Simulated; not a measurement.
# Simulated STM of Al(211), part 2 of 3

Aim: Tersoff-Hamann images and vacuum spectra of Al(211).

Plane-wave DFT, PBE, built-in PAW (the session's first sound run).

So far, work function, upper face (eV): step 2 (relaxing the slab) 4.10.

## 3. Band densities for the images

This step: plane-wave DFT, PBE, built-in PAW; Tersoff-Hamann images.

In the Tersoff-Hamann model the current follows the density of the states between the Fermi level and the bias, at the tip's place. That density is a faint tail, so the mesh is dense, empty bands are added and converged tightly, and narrow windows give the spectrum.

Input file input.yaml:

```yaml
crystal:
  lattice:
    - [2.86378246, 0.0, 0.0]
    - [0.0, 7.01480577, 0.0]
    - [0.0, 0.0, 25.2670278819]
  atoms:
    - { symbol: Al, position: [0.5, 0.0, 0.3364068002] }
    - { symbol: Al, position: [0.0, 0.66666667, 0.3691254402] }
    - { symbol: Al, position: [0.5, 0.33333333, 0.4018440801] }
    - { symbol: Al, position: [0.0, -0.0042995627, 0.4340118487] }
    - { symbol: Al, position: [0.5, 0.6592217498, 0.4671907565] }
    - { symbol: Al, position: [0.0, 0.3221932724, 0.5016686861] }
    - { symbol: Al, position: [0.5, -0.0120273872, 0.5314828837] }
    - { symbol: Al, position: [0.0, 0.6491655061, 0.5641355438] }
    - { symbol: Al, position: [0.5, 0.3125634998, 0.6037546956] }
    - { symbol: Al, position: [0.0, -0.0215057468, 0.6282135779] }
    - { symbol: Al, position: [0.5, 0.6512164216, 0.660337307] }
kpoints:
  mp_grid: { grid: [20, 10, 1] }
hamiltonian:
  xc: pbe
scf:
  occupations: { method: fermi_dirac, width: 0.05 }
  convergence: { dr2_threshold: 1.0e-09 }
  n_extra_bands: 23
efield:
  axis: 3
  dipole_correction: true
  ramp_position: 0.97
  ramp_width: 0.06
output:
  band_densities:
    - { e_range: [-0.05, 0] }
    - { e_range: [-0.4, 0] }
    - { e_range: [-1.2, 0] }
    - { e_range: [0, 0.05] }
    - { e_range: [0, 0.4] }
    - { e_range: [0, 1.2] }
    - { e_range: [-2.0, -1.8] }
    - { e_range: [-1.8, -1.6] }
    - { e_range: [-1.6, -1.4] }
    - { e_range: [-1.4, -1.2] }
    - { e_range: [-1.2, -1.0] }
    - { e_range: [-1.0, -0.8] }
    - { e_range: [-0.8, -0.6] }
    - { e_range: [-0.6, -0.4] }
    - { e_range: [-0.4, -0.2] }
    - { e_range: [-0.2, 0.0] }
    - { e_range: [0.0, 0.2] }
    - { e_range: [0.2, 0.4] }
    - { e_range: [0.4, 0.6] }
    - { e_range: [0.6, 0.8] }
    - { e_range: [0.8, 1.0] }
    - { e_range: [1.0, 1.2] }
    - { e_range: [1.2, 1.4] }
    - { e_range: [1.4, 1.6] }
    - { e_range: [1.6, 1.8] }
    - { e_range: [1.8, 2.0] }
  band_residual_tolerance: 0.0001
  dos: { projected: true, e_range: [-5, 4] }
  write_potential: true
  write_density: true
  volumetric_format: npy
```

Launch:

```sh
dft run input.yaml --threads 2 --pin off --max-ram 3072MiB --backend cpu --events-out ev --progress --plain --runs-dir out
```

Numbers of over 12 decimals in the logs are rounded to 6 here.

Output:

```text
[...]
Crystal: 11 atoms, lattice volume = 507.586 Å³
Basis set: ecut = 420 eV, 9947 PW (Γ)
Bands: 40, of which v1, the nominal top of the filled ones, is band 17 counted from 1 (16 counted from 0)
Symmetry: 2 space group operations
[...]
k-points: 66 of 200 (time reversal used)
[...]
SCF iter   1: F=—  HF=-5910.128162 eV  |F-HF|=—  |Δ(HF+E_count)|=         —  Δρ=1.08e-3  dr2=1.31e-2  ethr=1.77e-3  p=-0.002 e·Å  D=-5.70e-4 V/Å  ΔV_dip=0.01 eV  dr2_dipole=8.19e-5  V_vac-E_F(+/−)=3.98/3.97 eV  ⟨swp⟩=8.2  Hψ=15185  notcnv=0  defer=580
[...]
SCF iter   8: F=-5910.128437 eV  HF=-5910.128437 eV  |F-HF|=5.07e-10  |Δ(HF+E_count)|=   3.51e-9  Δρ=1.14e-7  dr2=1.40e-10  ethr=3.03e-12  p=-0.000 e·Å  D=-1.49e-4 V/Å  ΔV_dip=0.00 eV  dr2_dipole=2.41e-12  V_vac-E_F(+/−)=4.08/4.08 eV  ⟨swp⟩=26.5  Hψ=22593  notcnv=0
SCF 1 converged in 8 iterations: F = -5910.128437 eV  dr2 = 1.40e-10
[...]
WARN: The output density's exchange-correlation potential varies sharply where the density is thin. Do not read a vacuum level from v_tot or v_xc, or from such a field of the output density. On a cell that repeats whose density bears no net charge and no dipole along the vacuum's axis use v_es (v_loc + v_h of the components); under efield.dipole_correction with no amplitude use v_es + v_field, which holds any externa [...]
SCF converged after 8 iterations
Free energy (F): -5910.128437 eV
[...]
Internal energy: -5910.082401 eV  (E = F + TS)
E sigma→0 (E₀):  -5910.105419 eV
Entropy (-TS):   -0.046036 eV (-4.185 meV/atom)
Fermi energy:    0.292369 eV
Dipole field:    D = -0.000148 V/Å  (p = -0.000415 e·Å, saw-weighted, corrected)
Work function:   Φ+ = 4.0793 eV   Φ− = 4.0755 eV
[...]
--- Band table (eV; the first three rows and the last of 66) ---
  k-point 0: bands = [... 13 lower, -1.2378, 0.5472, 0.6314, 1.1204, 1.2465, 1.3073, 2.1850, 2.3204, ... 19 higher]
  k-point 1: bands = [... 13 lower, -1.2775, 0.0067, 0.3568, 0.9908, 1.2385, 1.3175, 2.2865, 2.8206, ... 19 higher]
  k-point 2: bands = [... 13 lower, -1.1633, -0.9542, 0.1184, 0.2482, 1.0772, 1.6478, 2.0289, 2.6752, ... 19 higher]
  k-point 65: bands = [... 13 lower, -0.8374, -0.1288, 0.1462, 0.3519, 0.4014, 0.7842, 0.8563, 1.3846, ... 19 higher]
--- Band densities, each state counted as filled ---
  window                                       electrons  max residual (eV)  cut levels
  e_range: [-0.05, 0]                           0.320000             1.0e-5           0
  e_range: [-0.4, 0]                            1.740000             1.0e-5           0
  e_range: [-1.2, 0]                            5.350000             1.0e-5           0
  e_range: [0, 0.05]                            0.380000             1.9e-5           0
  e_range: [0, 0.4]                             2.410000             5.0e-5           0
  e_range: [0, 1.2]                             6.880000             5.0e-5           0
  e_range: [-2, -1.8]                           0.880000             5.4e-6           0
  e_range: [-1.8, -1.6]                         1.100000             5.8e-6           0
  e_range: [-1.6, -1.4]                         0.770000             5.6e-6           0
  e_range: [-1.4, -1.2]                         1.020000             5.0e-6           0
  e_range: [-1.2, -1]                           0.990000             4.8e-6           0
  e_range: [-1, -0.8]                           1.010000             5.6e-6           0
  e_range: [-0.8, -0.6]                         0.820000             4.9e-6           0
  e_range: [-0.6, -0.4]                         0.790000             6.0e-6           0
  e_range: [-0.4, -0.2]                         0.970000             6.2e-6           0
  e_range: [-0.2, 0]                            0.770000             1.0e-5           0
  e_range: [0, 0.2]                             1.270000             4.6e-5           0
  e_range: [0.2, 0.4]                           1.140000             5.0e-5           0
  e_range: [0.4, 0.6]                           0.880000             4.8e-5           0
  e_range: [0.6, 0.8]                           1.010000             3.2e-5           0
  e_range: [0.8, 1]                             1.090000             4.8e-5           0
  e_range: [1, 1.2]                             1.490000             3.3e-5           0
  e_range: [1.2, 1.4]                           1.170000             3.5e-5           0
  e_range: [1.4, 1.6]                           0.690000             2.7e-5           0
  e_range: [1.6, 1.8]                           1.030000             3.3e-5           0
  e_range: [1.8, 2]                             1.240000             3.0e-5           0
```

Elapsed: 35 s, on 2 threads of AMD EPYC 9R45, shared host; peak memory 1.7 GiB; 69 s of CPU time.

In the SCF lines HF is the Harris–Foulkes energy and dr2 the Hartree energy of the density residual, in eV; the loop may stop once dr2 is under the threshold and the program's other checks hold. Hψ counts applications of the Hamiltonian.

Numbers from this step:

```yaml
energy_at_zero_smearing: -5910.1054 eV
work_function_upper_face: 4.079 eV
dipole_along_the_normal: -4.15e-4 e·Å
decay_constant_at_minus_0p05_v: 1.094 Å⁻¹
decay_constant_at_minus_0p4_v: 1.128 Å⁻¹
decay_constant_at_minus_1p2_v: 1.176 Å⁻¹
decay_constant_at_plus_0p05_v: 1.104 Å⁻¹
decay_constant_at_plus_0p4_v: 1.094 Å⁻¹
decay_constant_at_plus_1p2_v: 0.9833 Å⁻¹
```

Tip height over the top atom over a1 and a2. Constant current at the density 2.655e-07 e/Å^3, sample bias +0.05 V.

Ten even steps from '_' (4.24 Å) to '@' (5.28 Å):
```
########################################
%%%%%%%%%%%%%%%%%%%%%%%%%%%%%%%%%%%%%%%%
%%%%%%%%@@@@@@@@@@@@@@@@@@@@@@@@@@%%%%%%
@@@@@@@@@@@@@@@@@@@@@@@@@@@@@@@@@@@@@@@@
@@@@@@@@@@@@@@@@@@@@@@@@@@@@@@@@@@@@@@@@
@@@@@@@@@@@@@@@@@@@@@@@@@@@@@@@@@@@@@@@@
@@@@@@@@@@@@@@@@@@@@@@@@@@@@@@@@@@@@@@@@
@@@@@@@@@@@@@@@@@@@@@@@@@@@@@@@@@@@@@@@@
@@@@@@@@@@@@@@@@@@@@@@@@@@@@@@@@@@@@@@@@
%%%%%%%%%%%%%%%%%%%%%%%%%%%%%%%%%%%%%%%%
%%%%%%%%%%%%%%%%%%%%%%%%%%%%%%%%%%%%%%%%
########################################
++++++++++++++++++++++++++++++++++++++++
========================================
::::::::::::::::::::::::::::::::::::::::
________________________________________
________________________________________
________________________________________
........................................
::::::::::::::::::::::::::::::::::::::::
========================================
++++++++++++++++++++++++++++++++++++++++
****************************************
****************************************
```
Columns: a1 from 0 to 0.95; rows upwards: a2 from 0 to 0.958.

Tip height over the top atom over a1 and a2. Constant current at the density 1.543e-06 e/Å^3, sample bias +0.4 V.

Ten even steps from '_' (4.65 Å) to '@' (5.21 Å):
```
****************************************
########################################
%%%%%%%%%%%%%%%%%%%%%%%%%%%%%%%%%%%%%%%%
%%%%%%%%%%%%%%@@@@@@@@@@@@@@%%%%%%%%%%%%
@@@@@@@@@@@@@@@@@@@@@@@@@@@@@@@@@@@@@@@@
@@@@@@@@@@@@@@@@@@@@@@@@@@@@@@@@@@@@@@@@
@@@@@@@@@@@@@@@@@@@@@@@@@@@@@@@@@@@@@@@@
@@@@@@@@@@@@@@@@@@@@@@@@@@@@@@@@@@@@@@@@
@@@@@@@@@@@@@@@@@@@@@@@@@@@@@@@@@@@@@@@@
%%%%%%%%%%%%%%%%%%%%%%%%%%%%%%%%%%%%%%%%
########################################
****************************************
============++++++++++++++++++==========
----------------------------------------
..............::::::::::::::............
________________________________________
________________________________________
________________________________________
________________________________________
........................................
::::::::::::::::::::::::::::::::::::::::
----------------------------------------
========================================
++++++++++++++++++++++++++++++++++++++++
```
Columns: a1 from 0 to 0.95; rows upwards: a2 from 0 to 0.958.

Tip height over the top atom over a1 and a2. Constant current at the density 1.070e-05 e/Å^3, sample bias +1.2 V.

Ten even steps from '0' (4.57 Å) to '9' (5.25 Å):
```
33333333333333333333
44444444444444444444
66666666666666666666
77777777777777777777
88888888888888888888
88888999999999998888
99999999999999999999
99999999999999999999
99999999999999999999
99999999999999999999
99999999999999999999
88888888888888888888
77777777777777777777
66666666666666666666
55555555555555555555
44444444444444444444
22222222222222222222
11111111111111111111
00000000000000000000
00000000000000000000
00000000000000000000
00000000000000000000
11111111111111111111
22222222222222222222
```
Columns: a1 from 0 to 0.95; rows upwards: a2 from 0 to 0.958.

Tip height over the top atom over a1 and a2. Constant current at the density 2.082e-05 e/Å^3, sample bias -0.05 V.

Ten even steps from '_' (2.30 Å) to '@' (3.31 Å):
```
****************************************
########################################
####%%%%%%%%%%%%%%%%%%%%%%%%%%%%%%%%%%##
%%%%%%%%%%%%%%%%%%%%%%%%%%%%%%%%%%%%%%%%
%%%%@@@@@@@@@@@@@@@@@@@@@@@@@@@@@@@@@@%%
@@@@@@@@@@@@@@@@@@@@@@@@@@@@@@@@@@@@@@@@
@@@@@@@@@@@@@@@@@@@@@@@@@@@@@@@@@@@@@@@@
@@@@@@@@@@@@@@@@@@@@@@@@@@@@@@@@@@@@@@@@
@@@@@@@@@@@@@@@@@@@@@@@@@@@@@@@@@@@@@@@@
%%%%%%%%%%%%@@@@@@@@@@@@@@@@@@%%%%%%%%%%
########%%%%%%%%%%%%%%%%%%%%%%%%%%######
**********######################********
++++++++++++++**************++++++++++++
----------======================--------
........::::::::----------::::::::......
__________......................________
______________..............____________
__________......................________
........................................
::::::::::::::::::::::::::::::::::::::::
----------------------------------------
========================================
++++++++++++++++++++++++++++++++++++++++
****************************************
```
Columns: a1 from 0 to 0.95; rows upwards: a2 from 0 to 0.958.

Density over a1 and a2. Constant height 5 Å over the top atom, sample bias +0.05 V.

Ten even steps from '0' (0.53 × 1e-7 e/Å³) to '9' (5.14 × 1e-7 e/Å³):
```
55555555555555555555
66666666666666666666
77777777777777777777
88888888888888888888
99999999999999999999
99999999999999999999
99999999999999999999
99999999999999999999
88888888888888888888
77777777777777777777
55555555555555555555
44444444444444444444
22222222222222222222
11111111111111111111
00000000000000000000
00000000000000000000
00000000000000000000
00000000000000000000
00000000000000000000
00000000000000000000
11111111111111111111
22222222222222222222
33333333333333333333
44444444444444444444
```
Columns: a1 from 0 to 0.95; rows upwards: a2 from 0 to 0.958.

Table of local density of states 4 A over the top atom by energy, zero at the Fermi level; values in e/(Å³ eV):

```csv
energy (eV),mean over the cell,over Al (atom 11)
-1.90,6.5e-6,1.3e-5
-1.70,1.4e-5,3.1e-5
-1.50,1.7e-5,3.8e-5
-1.30,1.2e-5,2.6e-5
-1.10,1.5e-5,3.3e-5
-0.90,1.2e-5,2.6e-5
-0.70,1.2e-5,2.3e-5
-0.50,1.4e-5,2.9e-5
-0.30,1.6e-5,3.3e-5
-0.10,3.1e-5,5.7e-5
-0.03,4.8e-5,8.3e-5
0.03,5.0e-5,1.0e-4
0.10,3.4e-5,6.3e-5
0.30,3.6e-5,6.4e-5
0.50,2.8e-5,5.4e-5
0.70,5.9e-5,1.1e-4
0.90,9.1e-5,1.8e-4
1.10,1.4e-4,2.6e-4
1.30,8.9e-5,1.7e-4
1.50,2.7e-5,5.5e-5
1.70,6.0e-5,1.1e-4
1.90,1.2e-4,2.0e-4
```

States from 0 to 0.05 eV. Planar mean of the window's density against height over the top atom:

```csv
height over the top atom (Å),planar mean of the window's density (e/Å³)
1.50,4.4e-4
1.75,2.8e-4
2.00,1.7e-4
2.25,1.0e-4
2.50,6.3e-5
2.75,3.7e-5
3.00,2.2e-5
3.25,1.3e-5
3.50,7.5e-6
3.75,4.3e-6
4.00,2.5e-6
4.25,1.4e-6
4.50,8.2e-7
4.75,4.7e-7
5.00,2.7e-7
5.25,1.5e-7
5.50,8.5e-8
5.75,4.8e-8
6.00,2.7e-8
6.25,1.5e-8
6.50,8.7e-9
6.75,4.9e-9
7.00,2.7e-9
```

Projected DOS per atom over height of the atomic layer and energy from the Fermi level. Layers: Al Al Al Al Al Al Al Al Al Al Al from below.

Ten even steps from '0' (0.250 states/eV) to '9' (0.664 states/eV), each cell a mean:
```
65433443456
97574547579
88564655588
65333433455
96445444568
54322222345
86444344558
96434444458
65433332456
87644544677
52211112224
63432223336
74333333337
94312121338
54332223345
33412321433
43311221333
54433433445
10101100201
12211211221
11211311211
01000000110
```
Columns: height of the atomic layer (Å) from 8.5 to 16.7 (not evenly spaced); rows upwards: energy from the Fermi level (eV) from -4.97 to 3.92.

Band density in the cb plane at fractional x = 0.500, with atoms of Al within 0.2 Å of it.

Values in units of 1e-3 Å⁻³, 10 rows by 16 columns, each cell a mean:
```
0.2 1.2 1.9 1.5 1.9 1.4 1.5 0.9 1.3 1.4 1.3 1.5 0.6 0.1 0.0 0.0
0.1 0.7 1.7 1.7 1.4 1.4 1.7 1.4 1.6 1.1 1.5 1.6 0.9 0.2 0.0 0.0
0.1 0.4 1.2 1.6 1.3 1.7 1.1 1.3 1.4 1.5 2.1 1.5 1.6 0.3 0.0 0.0
0.0 0.3 1.1 1.6 1.4 1.9 0.5 1.0 1.5 1.5 1.6 1.0 2.0 0.3 0.0 0.0
0.0 0.2 0.8 1.5 1.7 2.0 1.2 0.8 1.4 1.2 1.6 2.3 1.4 0.2 0.0 0.0
0.0 0.1 0.6 2.1 2.0 1.5 1.4 1.3 1.5 1.7 2.3 1.8 0.6 0.1 0.0 0.0
0.0 0.1 0.7 2.8 1.1 1.5 1.8 2.0 1.7 1.0 2.2 1.4 0.3 0.0 0.0 0.0
0.0 0.3 1.1 2.7 1.8 2.1 1.6 1.7 1.3 1.4 2.5 1.2 0.2 0.0 0.0 0.0
0.1 0.7 2.1 2.2 1.3 1.7 1.1 1.1 1.5 1.9 2.0 1.2 0.3 0.1 0.0 0.0
0.2 1.3 1.9 1.2 1.5 1.6 1.2 0.6 1.4 1.8 1.4 1.4 0.5 0.1 0.0 0.0
```
Columns run along c (16.0 Å, from fractional 0.22 to 0.86 of the cell), rows up along b (7.0 Å). Atoms in or near the plane, at fractional coordinates: Al at (0.34, 0.00), Al at (0.40, 0.33), Al at (0.47, 0.66), Al at (0.53, 0.99), Al at (0.60, 0.31), Al at (0.66, 0.65).

Band density in the cb plane at fractional x = 0.500, with atoms of Al within 0.2 Å of it.

Values in units of 1e-2 Å⁻³, 10 rows by 16 columns, each cell a mean:
```
0.1 0.6 1.1 0.8 1.0 0.8 0.8 0.6 0.7 0.7 0.8 0.6 0.2 0.0 0.0 0.0
0.0 0.3 0.9 1.0 0.7 0.7 1.0 0.8 0.9 0.5 0.9 0.9 0.4 0.1 0.0 0.0
0.0 0.2 0.5 0.8 0.7 0.8 0.7 0.8 0.7 0.7 1.0 0.9 0.9 0.1 0.0 0.0
0.0 0.1 0.4 0.7 0.8 0.9 0.4 0.8 0.8 0.9 0.7 0.6 1.1 0.2 0.0 0.0
0.0 0.1 0.2 0.6 1.0 1.1 0.9 0.7 0.7 0.7 0.8 1.1 0.7 0.1 0.0 0.0
0.0 0.0 0.2 0.9 1.1 1.0 0.8 0.7 0.7 0.8 1.2 0.9 0.3 0.0 0.0 0.0
0.0 0.1 0.3 1.1 0.5 0.7 0.8 0.8 0.8 0.5 1.1 0.7 0.1 0.0 0.0 0.0
0.0 0.1 0.5 1.1 0.9 0.9 0.6 0.8 0.8 0.8 1.1 0.5 0.1 0.0 0.0 0.0
0.0 0.4 1.1 1.0 0.8 0.8 0.6 0.9 0.9 1.1 0.9 0.4 0.1 0.0 0.0 0.0
0.1 0.7 1.0 0.6 0.9 0.9 0.7 0.6 0.7 0.9 0.8 0.5 0.1 0.0 0.0 0.0
```
Columns run along c (16.0 Å, from fractional 0.22 to 0.86 of the cell), rows up along b (7.0 Å). Atoms in or near the plane, at fractional coordinates: Al at (0.34, 0.00), Al at (0.40, 0.33), Al at (0.47, 0.66), Al at (0.53, 0.99), Al at (0.60, 0.31), Al at (0.66, 0.65).

Band density in the cb plane at fractional x = 0.500, with atoms of Al within 0.2 Å of it.

Ten steps, logarithmic in the rise over the least value, from '0' (0.00 × 1e-2 Å⁻³) to '9' (4.51 × 1e-2 Å⁻³), each cell a mean:
```
23568997679998888899866898888988764321000000
13467999899988888899888888888998765432100000
12456899999887788999999887788999876532100000
12346788999887889999888887889999987643110000
11245678999888888889988888889989998653210000
01234578899888987678988888999877998754210000
01124567888888997668988888999766899754210000
00123467788888998788888888899878998754210000
00112456778888999998877888889999998653210000
00012345678999999998877788889999987543100000
00012345789988999988877888899998876432100000
00112346789877899988888888779998764321000000
00123456789866898888888898668987653211000000
01234567899877888888888998768987543210000000
01245678899988888778899999889986542110000000
12356789999998887778899999999876542110000000
12467899999888888788999999888876543210000000
13568998889988888888888999888887653211000000
23568997678998888899866899888887654321000000
```
Columns run along c (16.0 Å, from fractional 0.22 to 0.86 of the cell), rows up along b (7.0 Å). Atoms in or near the plane, at fractional coordinates: Al at (0.34, 0.00), Al at (0.40, 0.33), Al at (0.47, 0.66), Al at (0.53, 0.99), Al at (0.60, 0.31), Al at (0.66, 0.65).

By hand: a state at energy E under a flat barrier decays with κ = 0.512 √(barrier in eV) Å⁻¹. For the window at +0.05 V the mean barrier is 4.08 − (+0.03) = 4.05 eV, so κ = 1.03 Å⁻¹ for states at the zone centre; the fit gives 1.10 Å⁻¹. It is larger, as for states with momentum along the surface, which decay faster.

Over the biases and setpoints the corrugation runs from 0.57 to 1.4 Å.

(Part 2 of 3 ends here.)

[Logs are printed without paths, hosts, clocks, repeated set-up lines and the standing remarks that a program may print on its own settings, such as how far it seeks lower states.]

[Hosts, paths, dates, database ids (printed as entryN), source tags and the programs' standing remarks are cut or masked in the printed files.]
